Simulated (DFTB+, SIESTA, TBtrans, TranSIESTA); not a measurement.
# Green-function transport: 1,3-benzenedithiolate between two C chains, part 3 of 5

Aim: how much does the transmission of 1,3-benzenedithiolate between two C chains hang on the level of theory, and what does each level cost? The current runs along the third cell vector; the first and last atoms are layers of the leads.

SIESTA 5.4.2, TranSIESTA 5.4.2, TBtrans 5.4.2, DFTB+ 25.1 with libNEGF and DFTB+ 25.1; PBE, numerical atomic orbitals (DZP), PseudoDojo norm-conserving files converted to PSML; other levels are named step by step (the session's first sound run).

So far. Step 2 (Bulk run of the lead): SIESTA lists orbital radii in bohr. The longest on the lead's atoms, 5.44 bohr, is 2.88 Å, so two such orbitals overlap up to 5.75 Å; the nearest atoms of layers two apart are 8.96 Å apart. The projectors of the pseudopotentials let the Hamiltonian reach a little farther than the overlap. Step 3 (Self-consistent junction, 0 V, case PBE, DZP): The open region is not held to a fixed charge; it ends 0.0032 electron under neutrality, which is small.

### Step 4. T(E) at 0 V, case PBE, DZP

This step: PBE, numerical atomic orbitals (DZP), PseudoDojo norm-conserving files converted to PSML; open system by non-equilibrium Green functions (TBtrans 5.4.2).

T(E) comes from the Green function of the saved Hamiltonian with both leads attached, energy by energy.

The input, TBT.fdf:

```
TS.Voltage 0 eV
%block TBT.k
  1 0 0 0.0
  0 1 0 0.0
  0 0 1 0.0
%endblock TBT.k
%block TBT.Contour.line
  from -2.0125 eV to 2.0125 eV
  delta 0.025 eV
  method mid-rule
%endblock TBT.Contour.line
TBT.T.Bulk true
TBT.DOS.Gf true
TBT.T.Eig 3
TBT.Elecs.Eta 0.0001 eV
TBT.DOS.A true
TBT.Current.Orb true
%include DEV.fdf
```

Run with:

```console
OMP_NUM_THREADS=1 tbtrans TBT.fdf > dzp.tbt0.out
```

Output:

```text
[set-up: chosen lines alone; mixer, timer, moment and ruler lines and repeats of a warning are left out throughout]
                           *  WELCOME TO TBtrans  *
reinit: Reading from file TBT.fdf
reinit: System Label: DEV
tbt: Number of transport k-points = 1
tbt: Electronic temperature (reference)             =  300.0000 K
tbt: No applied bias
tbt:           >> Electrodes <<
tbt: >> Left
tbt:   Chemical shift                               =    0.000000 eV
tbt:   Electronic temperature                       =  300.000000 K
tbt:   Electrode self-energy imaginary Eta          =  0.1000E-03 eV
tbt: >> Right
tbt:   Chemical shift                               =    0.000000 eV
tbt:   Electronic temperature                       =  300.000000 K
tbt:   Electrode self-energy imaginary Eta          =  0.1000E-03 eV
ts:              >> TBtrans contour <<
 Left principal cell is perfect!
 Right principal cell is perfect!
Region (16): [A]-device
  [ 7 -- 22 ]
  [ 1 -- 6 ]
  [ 7 -- 14 ]
  [ 23 -- 28 ]
Region (3): [TRI] device region
tbt: [memory] sum of electrode and sparse: 2.170 MB
tbt: Estimated file size of DEV.TBT.nc: 14.861 MB
[...]
Currents (ensure entire Fermi function window):
Left -> Right, V [V] / I [A]:  0.00000     V /  0.00000     A
Left -> Right, V [V] / P [W]:  0.00000     V /  0.00000     W
```

The job ended after 15 s (1 MPI rank of Intel Xeon Platinum 8488C (Sapphire Rapids), shared host; peak memory 0.2 GiB).

This step gave:

| Property | Result |
| --- | --- |
| transmission at the Fermi level | 0.006771 |
| open channels of the lead | 2.000 |
| conductance | 0.006898 G₀ |
| thermopower | 30.65 μV/K |

One spin. The transmission by energy, zero at the Fermi level:

```tsv
energy (eV)	transmission
-2.000	0.325
-1.900	0.305
-1.800	0.284
-1.700	0.264
-1.600	0.247
-1.500	0.231
-1.400	0.217
-1.300	0.203
-1.200	0.188
-1.100	0.171
-1.000	0.151
-0.900	0.129
-0.800	0.106
-0.700	0.0835
-0.600	0.0634
-0.500	0.0463
-0.400	0.0328
-0.300	0.0227
-0.200	0.0154
-0.100	0.0102
0.000	0.00677
0.100	0.00446
0.200	0.00295
0.300	0.00197
0.400	0.00134
0.500	9.4e-4
0.600	6.9e-4
0.700	5.5e-4
0.800	4.9e-4
0.900	4.9e-4
1.000	5.6e-4
1.100	7.1e-4
1.200	9.7e-4
1.300	0.00138
1.400	0.00202
1.500	0.00301
1.600	0.00459
1.700	0.00715
1.800	0.0115
1.900	0.0194
2.000	0.0336
```

Mulliken DOS an atom, one spin over height of the atomic layer and energy from the Fermi level.

Values in states/eV, 22 rows by 11 columns, each cell a mean:
```
0.086 0.169 0.173 0.009 0.122 0.046 0.122 0.009 0.173 0.169 0.086
0.092 0.164 0.137 0.005 0.070 0.026 0.070 0.005 0.137 0.164 0.092
0.090 0.164 0.114 0.003 0.042 0.016 0.042 0.003 0.114 0.164 0.090
0.085 0.167 0.102 0.002 0.029 0.011 0.029 0.002 0.102 0.167 0.085
0.078 0.173 0.097 0.002 0.021 0.008 0.021 0.002 0.097 0.173 0.078
0.072 0.180 0.096 0.001 0.016 0.006 0.016 0.001 0.096 0.180 0.072
0.067 0.188 0.099 0.001 0.013 0.005 0.013 0.001 0.099 0.188 0.067
0.062 0.198 0.105 0.001 0.011 0.005 0.011 0.001 0.105 0.198 0.062
0.059 0.208 0.116 0.001 0.011 0.004 0.011 0.001 0.116 0.208 0.059
0.058 0.218 0.130 0.001 0.011 0.005 0.011 0.001 0.130 0.218 0.058
0.060 0.228 0.150 0.002 0.011 0.005 0.011 0.002 0.150 0.228 0.060
0.065 0.237 0.177 0.002 0.013 0.006 0.013 0.002 0.177 0.237 0.065
0.074 0.242 0.210 0.002 0.015 0.007 0.015 0.002 0.210 0.242 0.074
0.085 0.242 0.247 0.003 0.019 0.008 0.019 0.003 0.247 0.242 0.085
0.098 0.233 0.284 0.003 0.024 0.010 0.024 0.003 0.284 0.233 0.098
0.110 0.216 0.315 0.004 0.030 0.012 0.030 0.004 0.315 0.216 0.110
0.118 0.195 0.334 0.004 0.036 0.014 0.036 0.004 0.334 0.195 0.118
0.120 0.175 0.342 0.004 0.044 0.017 0.044 0.004 0.342 0.175 0.120
0.119 0.157 0.341 0.004 0.053 0.020 0.053 0.004 0.341 0.157 0.119
0.115 0.144 0.334 0.005 0.064 0.024 0.064 0.005 0.334 0.144 0.115
0.110 0.135 0.321 0.005 0.078 0.030 0.078 0.005 0.321 0.135 0.110
0.105 0.132 0.302 0.006 0.094 0.041 0.094 0.006 0.302 0.132 0.105
```
Columns: height of the atomic layer (Å) from 8.32 to 17.7 (not evenly spaced); rows upwards: energy from the Fermi level (eV) from -2 to 2.

One spin. The open channels of the lead stays at 2.00 for energy from -2 to 2 eV.

One spin; device region. The density of states, device by energy, zero at the Fermi level; read off at these points:

energy (eV), density of states, device (states/eV) and a bar from the least value:
```
     -2.0       1.66 ###########################
     -1.9       1.62 ##########################
     -1.8       1.59 #########################
     -1.7       1.57 ########################
     -1.6       1.55 ########################
     -1.5       1.54 #######################
     -1.4       1.53 #######################
     -1.3       1.53 #######################
     -1.2       1.52 #######################
     -1.1       1.52 #######################
     -1.0       1.50 ######################
     -0.9       1.48 #####################
     -0.8       1.45 ####################
     -0.7       1.40 ###################
     -0.6       1.35 #################
     -0.5       1.29 ################
     -0.4       1.22 ##############
     -0.3       1.16 ############
     -0.2       1.10 ##########
     -0.1       1.04 ########
      0.0       0.99 ######
      0.1       0.94 #####
      0.2       0.90 ####
      0.3       0.87 ###
      0.4       0.84 ##
      0.5       0.82 #
      0.6       0.80 #
      0.7       0.79 
      0.8       0.78 
      0.9       0.78 
      1.0       0.79 
      1.1       0.80 
      1.2       0.81 #
      1.3       0.84 ##
      1.4       0.88 ###
      1.5       0.93 #####
      1.6       1.00 #######
      1.7       1.11 ##########
      1.8       1.26 ###############
      1.9       1.47 #####################
      2.0       1.76 ##############################
```

Table of eigenchannel transmission by energy, zero at the Fermi level:

```tsv
energy (eV)	channel 1	channel 2
-2.000	0.251	0.0732
-1.800	0.200	0.0840
-1.600	0.174	0.0727
-1.400	0.168	0.0491
-1.200	0.158	0.0296
-1.000	0.134	0.0171
-0.800	0.0962	0.00961
-0.600	0.0581	0.00527
-0.400	0.0301	0.00276
-0.200	0.0140	0.00132
0.000	0.00625	5.2e-4
0.200	0.00281	1.3e-4
0.400	0.00133	6.7e-6
0.600	6.8e-4	1.7e-5
0.800	4.0e-4	9.1e-5
1.000	3.2e-4	2.4e-4
1.200	5.6e-4	4.1e-4
1.400	0.00131	7.1e-4
1.600	0.00325	0.00134
1.800	0.00913	0.00240
2.000	0.0299	0.00371
```

The conductance is 0.00690 G0. The largest eigenchannels at the Fermi level pass 0.0062 and 5.2e-4. The thermopower is positive, since T(E) falls through the Fermi level. By hand: With G0 = 2e²/h = 77.48 µS, G = 0.00690 × 77.48 µS = 0.534 µS, a resistance of 1.87 MΩ. Mott's formula S = −(π²k²T/3e) d ln T/dE has the factor 7.33 µV/K × eV at 300 K; T(−0.05 eV) = 0.008334 and T(+0.05 eV) = 0.005496 give a slope of -4.16 per eV and S ≈ 30.5 µV/K, against 30.6 from the full integral.

### Step 5. Self-consistent junction, 0 V, case basis SZP

This step: PBE, numerical atomic orbitals (SZP), PseudoDojo norm-conserving files converted to PSML; open system by non-equilibrium Green functions (TranSIESTA 5.4.2).

Changed here: basis SZP. A smaller basis is cheaper as a rule and a larger one more complete; the conductance shows what that is worth. The electrode was run again at this level first.

The input, DEV.fdf:

```
SystemLabel DEV
NumberOfAtoms 28
NumberOfSpecies 3
%block ChemicalSpeciesLabel
  1 6 C
  2 16 S
  3 1 H
%endblock ChemicalSpeciesLabel
LatticeConstant 1.0 Ang
%block LatticeVectors
  17.144562 0.000000 0.000000
  0.000000 9.000000 0.000000
  0.000000 0.000000 26.031878
%endblock LatticeVectors
AtomicCoordinatesFormat Ang
%block AtomicCoordinatesAndAtomicSpecies
  8.572281 4.500000 0.640000 1
  8.572281 4.500000 1.920000 1
  8.572281 4.500000 3.200000 1
  8.572281 4.500000 4.480000 1
  8.572281 4.500000 5.760000 1
  8.572281 4.500000 7.040000 1
  8.572281 4.500000 8.320000 1
  8.572281 4.500000 9.600000 1
  9.837731 5.517463 10.252613 2
  12.665041 5.517060 10.872468 3
  10.712440 5.504317 11.802863 1
  12.109577 5.510895 11.807769 1
  8.928865 5.525812 13.015932 3
  10.015659 5.508406 13.015936 1
  12.807427 5.513282 13.015949 1
  13.894562 5.520674 13.015954 3
  12.109567 5.510908 14.224122 1
  10.712430 5.504330 14.229016 1
  12.665022 5.517083 15.159428 3
  9.837706 5.517490 15.779257 2
  8.572281 4.500000 16.431878 1
  8.572281 4.500000 17.711878 1
  8.572281 4.500000 18.991878 1
  8.572281 4.500000 20.271878 1
  8.572281 4.500000 21.551878 1
  8.572281 4.500000 22.831878 1
  8.572281 4.500000 24.111878 1
  8.572281 4.500000 25.391878 1
%endblock AtomicCoordinatesAndAtomicSpecies
XC.Functional GGA
XC.Authors PBE
PAO.BasisSize SZP
PAO.EnergyShift 0.01 Ry
PAO.SplitNorm 0.15
Mesh.Cutoff 250 Ry
ElectronicTemperature 300 K
Spin non-polarized
MaxSCFIterations 200
SCF.MustConverge true
SCF.DM.Tolerance 0.002
SCF.H.Tolerance 0.03 eV
TS.SCF.DM.Tolerance 0.0001
TS.SCF.H.Tolerance 2.205e-04 Ry
SCF.Mixer.Method Pulay
SCF.Mixer.Weight 0.1
SCF.Mixer.History 10
WriteMullikenPop 1
%block kgrid.MonkhorstPack
  1 0 0 0.0
  0 1 0 0.0
  0 0 6 0.0
%endblock kgrid.MonkhorstPack
%block TS.Elecs
  Left
  Right
%endblock TS.Elecs
%block TS.Elec.Left
  HS ELEC.TSHS
  chemical-potential Left
  semi-inf-direction -A3
  electrode-position 1
  bulk true
  Eta 0.0001 eV
  Out-of-core true
  tbt.Out-of-core false
%endblock TS.Elec.Left
%block TS.Elec.Right
  HS ELEC.TSHS
  chemical-potential Right
  semi-inf-direction +A3
  electrode-position end -1
  bulk true
  Eta 0.0001 eV
  Out-of-core true
  tbt.Out-of-core false
%endblock TS.Elec.Right
%block TS.ChemPots
  Left
  Right
%endblock TS.ChemPots
%block TS.ChemPot.Left
  mu V/2
  contour.eq
    begin
      C-Left
      T-Left
    end
%endblock TS.ChemPot.Left
%block TS.Contour.C-Left
  part circle
  from -40.0 eV + V/2 to -10 kT + V/2
  points 25
  method g-legendre
%endblock TS.Contour.C-Left
%block TS.Contour.T-Left
  part tail
  from prev to inf
  points 10
  method g-fermi
%endblock TS.Contour.T-Left
%block TS.ChemPot.Right
  mu -V/2
  contour.eq
    begin
      C-Right
      T-Right
    end
%endblock TS.ChemPot.Right
%block TS.Contour.C-Right
  part circle
  from -40.0 eV - V/2 to -10 kT - V/2
  points 25
  method g-legendre
%endblock TS.Contour.C-Right
%block TS.Contour.T-Right
  part tail
  from prev to inf
  points 10
  method g-fermi
%endblock TS.Contour.T-Right
TS.Elecs.Neglect.Principal true
TS.Contours.Eq.Pole 2.5 eV
%block TS.Contours.nEq
  neq
%endblock TS.Contours.nEq
%block TS.Contour.nEq.neq
  part line
  from -|V|/2 - 5 kT to |V|/2 + 5 kT
  delta 0.02 eV
  method mid-rule
%endblock TS.Contour.nEq.neq
Diag.ParallelOverK true
SaveElectrostaticPotential true
DM.UseSaveDM true
SolutionMethod transiesta
TS.Voltage 0 eV
TS.SCF.dQ.Converge false
TS.Contours.nEq.Eta 0.005 eV
```

Run with:

```console
OMP_NUM_THREADS=1 siesta DEV.fdf > szp.scf0.out
```

Output:

```text
[...]
initatomlists: Number of atoms, orbitals, and projectors:     28   232   232
siesta: k-grid: Number of k-points = 4
ts: Voltage                                         =    0.0000 Volts
Attempting to read DM, EDM from TSDE file... Failed...
Attempting to read DM from file... Failed...
InitMesh: MESH = 180 x 90 x 250 = 4050000
[...]
iscf     Eharris(eV)        E_KS(eV)     FreeEng(eV)     dDmax    Ef(eV) dHmax(eV)
[...]
ts-scf:    8    -5361.617846    -5361.600786    -5361.600786  0.000693 -6.739678  0.005641
[...]
ts-q:    54.715    22.993     1.098    22.993     1.098  0.715E-02
ts-scf:   11    -5361.595847    -5361.598777    -5361.598777  0.000031 -6.739678  0.001392
[...]
SCF Convergence by DM+H criterion
max |DM_out - DM_in|         :     0.0000310333
max |H_out - H_in|      (eV) :     0.0013917696
     Q(TS) - Q(dev)          :     0.0071466753
SCF cycle converged after 11 iterations
Total charge                  [Q]  :    104.00715
Excess charge                [dQ]  :  7.14668E-03
siesta:         Total =   -4209.957632
siesta:         Fermi =      -6.739678
dhscf: Vacuum level (max, mean) =    0.188438   -0.321359 eV
Job completed
```

Elapsed: 99 s, on 1 MPI rank; peak memory 0.68 GiB.

Numbers from this step:

```yaml
orbitals: 232
excess_charge_of_the_open_region: 0.00715 e
```

The open region is not held to a fixed charge; it ends 0.0072 electron over neutrality, which is small. The largest force on an atom between the electrode layers and over 3 Å from them is 3.6 eV/Å, so this geometry lies far from its minimum at this level.

### Step 6. Transmission at zero bias, case basis SZP

This step: PBE, numerical atomic orbitals (SZP), PseudoDojo norm-conserving files converted to PSML; open system by non-equilibrium Green functions (TBtrans 5.4.2).

TBT.fdf is that of step 4.

Run with:

```console
OMP_NUM_THREADS=1 tbtrans TBT.fdf > szp.tbt0.out
```

Output:

```text
[set-up: chosen lines alone; mixer, timer, moment and ruler lines and repeats of a warning are left out throughout]
                           *  WELCOME TO TBtrans  *
reinit: Reading from file TBT.fdf
reinit: System Label: DEV
tbt: Number of transport k-points = 1
tbt: Electronic temperature (reference)             =  300.0000 K
tbt: No applied bias
tbt:           >> Electrodes <<
tbt: >> Left
tbt:   Chemical shift                               =    0.000000 eV
tbt:   Electronic temperature                       =  300.000000 K
[...]
tbt:   Chemical shift                               =    0.000000 eV
tbt:   Electronic temperature                       =  300.000000 K
tbt:   Electrode self-energy imaginary Eta          =  0.1000E-03 eV
ts:              >> TBtrans contour <<
 Left principal cell is perfect!
 Right principal cell is perfect!
Region (16): [A]-device
  [ 7 -- 22 ]
  [ 1 -- 6 ]
  [ 7 -- 14 ]
  [ 23 -- 28 ]
Region (3): [TRI] device region
tbt: [memory] sum of electrode and sparse: 1.150 MB
tbt: Estimated file size of DEV.TBT.nc: 8.005 MB
[...]
Currents (ensure entire Fermi function window):
Left -> Right, V [V] / I [A]:  0.00000     V /  0.00000     A
Left -> Right, V [V] / P [W]:  0.00000     V /  0.00000     W
```

Wall time 3.4 s (1 MPI rank); peak memory 0.2 GiB.

One spin. Transmission against energy, zero at the Fermi level:

```tsv
energy (eV)	transmission
-2.000	0.278
-1.800	0.249
-1.600	0.216
-1.400	0.191
-1.200	0.172
-1.000	0.151
-0.800	0.121
-0.600	0.0833
-0.400	0.0488
-0.200	0.0249
0.000	0.0115
0.200	0.00504
0.400	0.00215
0.600	9.7e-4
0.800	5.9e-4
1.000	6.7e-4
1.200	0.00126
1.400	0.00286
1.600	0.00709
1.800	0.0196
2.000	0.0572
```

The conductance is 0.0117 G0, 1.7 times that of the case PBE, DZP. The largest eigenchannels at the Fermi level pass 0.011 and 4.8e-4. The thermopower is positive, since T(E) falls through the Fermi level.

### Step 7. The source contact

This step: DFTB with the mio-1-1 Slater-Koster set, self-consistent charges, non-equilibrium Green functions with a Poisson solver (DFTB+ 25.1 with libNEGF).

Changed here: DFTB, mio. A cheaper Hamiltonian on the same geometry shows what the approximation costs. DFTB+ wants the junction with two more principal layers on either side as contacts, as in geo.gen. Each contact's Hamiltonian, charges and Fermi level come from a bulk run of its two layers; for a wire the k-points stand on the first axis by the program's rule. The drain runs alike.

The input, dftb_in.hsd:

```
Geometry = GenFormat {
  <<< "geo.gen"
}
Transport {
  Device {
    AtomRange = 1 28
    FirstLayerAtoms = 1 7 23
  }
  Contact {
    Id = "source"
    AtomRange = 29 40
  }
  Contact {
    Id = "drain"
    AtomRange = 41 52
  }
  Task = ContactHamiltonian {
    ContactId = "source"
  }
}
Hamiltonian = DFTB {
  SCC = Yes
  SccTolerance = 1e-05
  MaxSccIterations = 250
  Mixer = Broyden {
    MixingParameter = 0.05
  }
  SlaterKosterFiles = Type2FileNames {
    Prefix = "skf/"
    Separator = "-"
    Suffix = ".skf"
  }
  MaxAngularMomentum {
    C = "p"
    S = "d"
    H = "s"
  }
  TruncateSKRange = {
    SKMaxDistance [Angstrom] = 5.76
    HardCutoff = Yes
  }
  Filling = Fermi {
    Temperature [K] = 300
  }
  KPointsAndWeights = SupercellFolding {
    24 0 0
    0 1 0
    0 0 1
    0.5 0.0 0.0
  }
}
ParserOptions {
  ParserVersion = 14
}
```

The input, geo.gen:

```
52 C
  C S H
   1 1     8.572281     4.500000     0.640000
   2 1     8.572281     4.500000     1.920000
   3 1     8.572281     4.500000     3.200000
   4 1     8.572281     4.500000     4.480000
   5 1     8.572281     4.500000     5.760000
   6 1     8.572281     4.500000     7.040000
   7 1     8.572281     4.500000     8.320000
   8 1     8.572281     4.500000     9.600000
   9 2     9.837731     5.517463    10.252613
  10 3    12.665041     5.517060    10.872468
  11 1    10.712440     5.504317    11.802863
  12 1    12.109577     5.510895    11.807769
  13 3     8.928865     5.525812    13.015932
  14 1    10.015659     5.508406    13.015936
  15 1    12.807427     5.513282    13.015949
  16 3    13.894562     5.520674    13.015954
  17 1    12.109567     5.510908    14.224122
  18 1    10.712430     5.504330    14.229016
  19 3    12.665022     5.517083    15.159428
  20 2     9.837706     5.517490    15.779257
  21 1     8.572281     4.500000    16.431878
  22 1     8.572281     4.500000    17.711878
  23 1     8.572281     4.500000    18.991878
  24 1     8.572281     4.500000    20.271878
  25 1     8.572281     4.500000    21.551878
  26 1     8.572281     4.500000    22.831878
  27 1     8.572281     4.500000    24.111878
  28 1     8.572281     4.500000    25.391878
  29 1     8.572281     4.500000    -7.040000
  30 1     8.572281     4.500000    -5.760000
  31 1     8.572281     4.500000    -4.480000
  32 1     8.572281     4.500000    -3.200000
  33 1     8.572281     4.500000    -1.920000
  34 1     8.572281     4.500000    -0.640000
  35 1     8.572281     4.500000   -14.720000
  36 1     8.572281     4.500000   -13.440000
  37 1     8.572281     4.500000   -12.160000
  38 1     8.572281     4.500000   -10.880000
  39 1     8.572281     4.500000    -9.600000
  40 1     8.572281     4.500000    -8.320000
  41 1     8.572281     4.500000    26.671878
  42 1     8.572281     4.500000    27.951878
  43 1     8.572281     4.500000    29.231878
  44 1     8.572281     4.500000    30.511878
  45 1     8.572281     4.500000    31.791878
  46 1     8.572281     4.500000    33.071878
  47 1     8.572281     4.500000    34.351878
  48 1     8.572281     4.500000    35.631878
  49 1     8.572281     4.500000    36.911878
  50 1     8.572281     4.500000    38.191878
  51 1     8.572281     4.500000    39.471878
  52 1     8.572281     4.500000    40.751878
```

Run with:

```console
OMP_NUM_THREADS=1 dftb+ > mio11.source.out
```

Output:

```text
|  DFTB+ development version (commit: a23bfb2)
[...]
WARNING!
-> Artificially truncating the SK table, this is normally a bad idea!
[...]
WARNING!
-> Dipole printed for extended system : value printed is not well defined
[...]
Mode:                        Static calculation
Self consistent charges:     Yes
SCC-tolerance:                 0.100000E-04
Max. scc iterations:                    250
[...]
Electronic solver:           Relatively robust
Mixer:                       Broyden mixer
[...]
Included shells:             C:  s, p
                             S:  s, p, d
                             H:  s
[...]
***  Geometry step: 0
 iSCC Total electronic   Diff electronic      SCC error
[...]
1   -0.21738390E+02    0.00000000E+00    0.13322676E-13
Total Energy:                      -20.2736049057 H         -551.6729 eV
Extrapolated to 0K:                -20.2736692847 H         -551.6746 eV
Total Mermin free energy:          -20.2737336637 H         -551.6764 eV
[...]
shiftcont_source.bin written to file
```

Numbers from this step:

```
Fermi energy : -4.966 eV
```

(Part 3 of 5 ends here.)

[Logs are printed without paths, hosts, clocks, repeated set-up lines and the standing remarks that a program may print on its own settings, such as how far it seeks lower states.]

[Hosts, paths, dates, database ids (printed as entryN), source tags and the programs' standing remarks are cut or masked in the printed files.]

[The hand estimate by Mott's formula is printed only where it lies within 25 % of the full integral.]
